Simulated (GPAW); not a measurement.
# Work function of W2NOS MXene monolayer at several levels

Aim: the work function of both faces of W2NOS MXene monolayer, and its spread over functionals and bases.

Main program and level: GPAW 26.7.0; GPAW, PAW setups; layer in a repeated cell with vacuum, relaxation of atoms and in-plane cell, in the first sound run; inputs show where later runs differ.

Report form: the programs' logs are mostly left out.

### 1. The starting structure

The cell holds 5 atoms: 1 S, 2 W, 1 N and 1 O. Cell: a = 3.054 Å, b = 3.054 Å, c = 21.367 Å, α = 90.0°, β = 90.0°, γ = 120.0°. Vacuum lies along c.

### 2. Relaxing the atoms

Forces are removed first; all later runs use this geometry.

Input file run.py:

```python
import json
import numpy as np
from ase import Atoms
from ase.filters import FrechetCellFilter
from ase.optimize import BFGS
from gpaw import GPAW, PW

slab = Atoms(
    ['S', 'W', 'N', 'W', 'O'],
    positions=[
        [-0.00000, 1.76317, 8.00000],
        [1.52695, 0.88159, 9.78361],
        [0.00000, 0.00000, 10.98860],
        [-0.00000, 1.76317, 12.19360],
        [1.52695, 0.88159, 13.36711]],
    cell=[[3.05391, 0.0, 0.0], [-1.52695, 2.64476, 0.0], [0.0, 0.0, 21.3671]],
    pbc=[True, True, True])

slab.calc = GPAW(mode=PW(600), xc='PBE', kpts={'size': (12, 12, 1), 'gamma': True},
                 occupations={'name': 'fermi-dirac', 'width': 0.05}, nbands='160%',
                 convergence={'density': 1e-05}, maxiter=200,
                 symmetry={'tolerance': 1e-3}, txt='slab.txt')
result = {}
# The in-plane cell is free; stress needs a cell that repeats along all three vectors
path = []
opt = BFGS(FrechetCellFilter(slab, mask=[1, 1, 0, 0, 0, 1]), maxstep=0.2)
opt.attach(lambda: path.append((slab.get_potential_energy(), slab.positions.tolist(), slab.get_forces().tolist())))
result['relaxed'] = bool(opt.run(fmax=0.02, steps=45))
result['path'] = path
result['cell'] = slab.cell.tolist()
print('in-plane lattice', slab.cell.cellpar().round(4)[[0, 1, 5]])
energy = slab.get_potential_energy()
fermi = slab.calc.get_fermi_level()
v = slab.calc.get_electrostatic_potential().mean((0, 1)) - fermi
n = slab.calc.get_pseudo_density().mean((0, 1))
L = slab.cell[2, 2]
z = np.arange(len(v)) * L / len(v)
low, high = slab.positions[:, 2].min(), slab.positions[:, 2].max()
below, above = np.interp([low - 5.8, high + 5.8], z, v)
slopes = [np.interp(x, z, np.gradient(v, z)) for x in (low - 5.8, high + 5.8)]
eps = np.array([[slab.calc.get_eigenvalues(k, s) for k in range(len(slab.calc.get_ibz_k_points()))]
                for s in range(slab.calc.get_number_of_spins())]) - fermi
top, bottom = eps[eps < 0].max(), eps[eps > 0].min()
dipole = slab.get_dipole_moment()[2]
print(f'energy {energy:.4f} eV, Fermi level {fermi:.4f} eV, dipole {dipole:.5f} e A')
print(f'potential 5.8 A off the faces, from the Fermi level: lower {below:.4f} eV, upper {above:.4f} eV')
print(f'slope of the potential there: lower {slopes[0]:.5f}, upper {slopes[1]:.5f} eV/A')
print(f'nearest levels on the mesh: {top:.4f} and {bottom:.4f} eV')
print('magnetic moment', round(slab.get_magnetic_moment(), 3))
result.update(energy=energy, fermi=fermi, dipole=dipole, below=below, above=above, slopes=slopes, edges=[top, bottom],
              z=z.tolist(), v=v.tolist(), n=n.tolist(), positions=slab.positions.tolist(),
              forces=slab.get_forces(apply_constraint=False).tolist(), moments=slab.get_magnetic_moments().tolist())
json.dump(result, open('result.json', 'w'))
```

On the command line:

```sh
$ OMP_NUM_THREADS=1 OPENBLAS_NUM_THREADS=1 python run.py
```

Elapsed: 32 min, on 1 thread of Arm Neoverse V1, shared host; peak memory 0.53 GiB.

Numbers from this step:

| Item | Value |
| --- | --- |
| dipole along the normal | -0.07916 e·Å |
| levels nearest the Fermi level on the mesh | -0.05351, 0.007380 eV from the Fermi level |

Electrostatic potential energy of an electron (without an applied field's), less the Fermi level, planar mean against z:

```
z (Å)  electrostatic potential energy of an electron (without an applied field's), less the Fermi level, planar mean (eV)
  0.0                                                                                                                5.54
  0.5                                                                                                                5.49
  1.0                                                                                                                5.45
  1.5                                                                                                                5.40
  2.0                                                                                                                5.35
  2.5                                                                                                                5.31
  3.0                                                                                                                5.26
  3.5                                                                                                                5.22
  4.0                                                                                                                5.17
  4.5                                                                                                                5.12
  5.0                                                                                                                5.07
  5.5                                                                                                                4.99
  6.0                                                                                                                4.78
  6.5                                                                                                                3.94
  7.0                                                                                                              0.0393
  7.5                                                                                                               -14.8
  8.0                                                                                                               -19.3
  8.5                                                                                                               -6.77
  9.0                                                                                                               -16.3
  9.5                                                                                                               -29.0
 10.0                                                                                                               -14.9
 10.5                                                                                                               -4.99
 11.0                                                                                                               -13.8
 11.5                                                                                                               -8.32
 12.0                                                                                                               -20.2
 12.5                                                                                                               -29.1
 13.0                                                                                                               -13.5
 13.5                                                                                                               -12.4
 14.0                                                                                                              -0.416
 14.5                                                                                                                5.20
 15.0                                                                                                                5.96
 15.5                                                                                                                6.04
 16.0                                                                                                                6.02
 16.5                                                                                                                5.98
 17.0                                                                                                                5.93
 17.5                                                                                                                5.89
 18.0                                                                                                                5.84
 18.5                                                                                                                5.80
 19.0                                                                                                                5.75
 19.5                                                                                                                5.71
 20.0                                                                                                                5.66
 20.5                                                                                                                5.62
 21.0                                                                                                                5.57
```

The pseudo valence density, planar mean oscillates, so the rows of the table below give means over windows of 0.5 Å about each position, cut where the curve ends. Its maxima inside the range that stand out by 2 % of the span (Å: e/Å³): 8.20: 0.590, 9.40: 1.74, 11.11: 0.785, 12.48: 1.73, 13.50: 1.02. Its minima: 8.55: 0.538, 10.43: 0.455, 11.62: 0.615, 13.16: 0.775.

The pseudo valence density, planar mean by z; means over each step:

```
z (Å)  pseudo valence density, planar mean (e/Å³)
  4.5                                      1.2e-4
  5.0                                      5.7e-4
  5.5                                     0.00272
  6.0                                      0.0134
  6.5                                      0.0650
  7.0                                       0.249
  7.5                                       0.453
  8.0                                       0.533
  8.5                                       0.560
  9.0                                       0.899
  9.5                                        1.61
 10.0                                       0.798
 10.5                                       0.518
 11.0                                       0.745
 11.5                                       0.675
 12.0                                        1.07
 12.5                                        1.54
 13.0                                       0.882
 13.5                                       0.941
 14.0                                       0.541
 14.5                                       0.100
 15.0                                      0.0139
 15.5                                     0.00207
 16.0                                      3.4e-4
 16.5                                      6.0e-5
```

The relaxation lowered the energy of the cell by 0.487 eV (energies extrapolated to zero smearing; the optimiser's log prints free energies). The largest force left on a free atom is 0.0081 eV/Å.

### 3. Plane waves, PBE

The work function is the vacuum plateau of the electrostatic potential less the Fermi level; a dipole layer lets the two faces have plateaus of their own.

This step: GPAW, PAW setups; slab in vacuum (GPAW 26.7.0).

The cell differs from the one that the last finished run ended in (c 21.367 → 21.804 Å).

Changes to run.py since step 2:

```diff
@@ -3,4 +3,2 @@
 from ase import Atoms
-from ase.filters import FrechetCellFilter
-from ase.optimize import BFGS
 from gpaw import GPAW, PW
@@ -10,23 +8,16 @@
     positions=[
-        [-0.00000, 1.76317, 8.00000],
-        [1.52695, 0.88159, 9.78361],
-        [0.00000, 0.00000, 10.98860],
-        [-0.00000, 1.76317, 12.19360],
-        [1.52695, 0.88159, 13.36711]],
-    cell=[[3.05391, 0.0, 0.0], [-1.52695, 2.64476, 0.0], [0.0, 0.0, 21.3671]],
-    pbc=[True, True, True])
+        [0.00000, 1.68429, 8.00000],
+        [1.45864, 0.84215, 9.68443],
+        [-0.00000, -0.00000, 11.25166],
+        [0.00000, 1.68429, 12.60232],
+        [1.45864, 0.84215, 13.80437]],
+    cell=[[2.91728, 0.0, 0.0], [-1.45864, 2.52644, 0.0], [0.0, 0.0, 21.8044]],
+    pbc=[True, True, False])
 
-slab.calc = GPAW(mode=PW(600), xc='PBE', kpts={'size': (12, 12, 1), 'gamma': True},
+slab.calc = GPAW(mode=PW(500), xc='PBE', kpts={'size': (12, 12, 1), 'gamma': True},
                  occupations={'name': 'fermi-dirac', 'width': 0.05}, nbands='160%',
                  convergence={'density': 1e-05}, maxiter=200,
+                 poissonsolver={'dipolelayer': 'xy'},
                  symmetry={'tolerance': 1e-3}, txt='slab.txt')
 result = {}
-# The in-plane cell is free; stress needs a cell that repeats along all three vectors
-path = []
-opt = BFGS(FrechetCellFilter(slab, mask=[1, 1, 0, 0, 0, 1]), maxstep=0.2)
-opt.attach(lambda: path.append((slab.get_potential_energy(), slab.positions.tolist(), slab.get_forces().tolist())))
-result['relaxed'] = bool(opt.run(fmax=0.02, steps=45))
-result['path'] = path
-result['cell'] = slab.cell.tolist()
-print('in-plane lattice', slab.cell.cellpar().round(4)[[0, 1, 5]])
 energy = slab.get_potential_energy()
```

Elapsed: 85 s, on 1 thread; peak memory 0.25 GiB.

Numbers from this step:

| Item | Value |
| --- | --- |
| dipole along the normal | -0.05161 e·Å |
| levels nearest the Fermi level on the mesh | -0.05630, 0.007801 eV from the Fermi level |
| upper work function | 6.185 eV |
| lower work function | 4.926 eV |

The electrostatic potential energy of an electron (without an applied field's), less the Fermi level, planar mean oscillates, so the rows of the table below give means over windows of 1 Å about each position, cut where the curve ends. Its maxima inside the range that stand out by 2 % of the span (Å: eV): 8.7: -6.65, 10.7: -4.97, 11.7: -8.28, 13.4: -9.98. Its minima: 8.0: -23.8, 9.7: -29.0, 11.3: -14.4, 12.6: -30.0, 13.7: -12.5.

The electrostatic potential energy of an electron (without an applied field's), less the Fermi level, planar mean by z; means over each step:

```
z (Å)  electrostatic potential energy of an electron (without an applied field's), less the Fermi level, planar mean (eV)
    0                                                                                                                5.16
    1                                                                                                                4.93
    2                                                                                                                4.93
    3                                                                                                                4.93
    4                                                                                                                4.92
    5                                                                                                                4.92
    6                                                                                                                4.75
    7                                                                                                                1.14
    8                                                                                                               -16.7
    9                                                                                                               -13.0
   10                                                                                                               -20.5
   11                                                                                                               -9.23
   12                                                                                                               -15.7
   13                                                                                                               -20.2
   14                                                                                                               -5.51
   15                                                                                                                5.64
   16                                                                                                                6.17
   17                                                                                                                6.18
   18                                                                                                                6.18
   19                                                                                                                6.19
   20                                                                                                                6.19
   21                                                                                                                6.18
```

The pseudo valence density, planar mean oscillates, so the rows of the table below give means over windows of 1.27 Å about each position, cut where the curve ends. Its maxima inside the range that stand out by 2 % of the span (Å: e/Å³): 8.4: 0.590, 9.6: 1.77, 11.3: 0.779, 12.5: 1.75, 13.8: 1.03. Its minima: 8.7: 0.540, 10.5: 0.447, 11.8: 0.616, 13.3: 0.754.

The pseudo valence density, planar mean by z; means over each step:

```
z (Å)  pseudo valence density, planar mean (e/Å³)
 4.45                                      9.5e-5
 5.71                                     0.00463
 6.98                                       0.181
 8.26                                       0.524
 9.53                                        1.19
10.79                                       0.626
12.06                                        1.03
13.33                                        1.01
14.61                                       0.243
15.88                                     0.00211
17.15                                      2.4e-5
```

Force by atom:

```
atom  x (eV/Å)  y (eV/Å)  z (eV/Å)    size
  S1    0.0000    0.0000    0.0105  0.0105
  W2    0.0000    0.0000   -0.0311  0.0311
  N3    0.0000    0.0000    0.0104  0.0104
  W4    0.0000    0.0000    0.0559  0.0559
  O5    0.0000    0.0000   -0.0407  0.0407
```

The potential is flat to 0.001 eV/Å where it is read, so the vacuum is wide enough.

(Continued in part 2 of 3.)

[Logs are printed without paths, hosts, clocks, repeated set-up lines and the standing remarks that a program may print on its own settings, such as how far it seeks lower states.]

[Hosts, paths, dates, database ids (printed as entryN), source tags and the programs' standing remarks are cut or masked in the printed files.]
